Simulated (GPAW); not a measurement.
Two runs on P (buckled honeycomb monolayer).

The cell holds 2 atoms: 2 P. Its edges and angles: a = 3.220 Å, b = 3.220 Å, c = 12.200 Å, α = 90.0°, β = 90.0°, γ = 120.0°. Vacuum lies along c.

```
P
1.0
     3.22044    0.00000    0.00000
    -1.61022    2.78898    0.00000
     0.00000    0.00000   12.20000
P
2
Direct
  0.33333 0.66667 0.44909
  0.66667 0.33333 0.55091
```

The structure was relaxed with LDA. The runs that relaxed it are not among those shown.

The first (GPAW, one-shot HSE06 on LDA, PAW, 12×12×1 mesh, static) moved the gap on the mesh from 1.85 eV to 2.63 eV.

Q: What gap does the second give (GPAW, one-shot PBE0 on LDA, PAW, 12×12×1 mesh, static)?

3.25 eV, that is +0.63 eV from the first. A hybrid holds a fixed share of exchange, and no screening is computed.

Measured cost of this study's runs, whether or not they are used above (GPAW, P, 2 atoms, k-mesh 12×12×1, cutoff 450 eV), all on 4 MPI ranks of Arm Neoverse V1, shared host:

| run | level | wall time |
| --- | --- | --- |
| SCF | LDA | 4.8 s |
| hybrid levels | HSE06 on LDA | 3.4 s |
| hybrid levels | PBE0 on LDA | 4.9 s |

Each time is that of one step. Some steps read the files of earlier runs, which need not all be listed here.

[Paths, hosts, dates, memory and timing lines, banners, echoed tables and standing remarks are left out of the program output.]

[Logs are printed without paths, hosts, clocks, repeated set-up lines and the standing remarks that a program may print on its own settings, such as how far it seeks lower states.]

[Runs of the session that timed out or met a known fault of the program may be left out.]

[Hosts, paths, dates, database ids (printed as entryN), source tags and the programs' standing remarks are cut or masked in the printed files.]
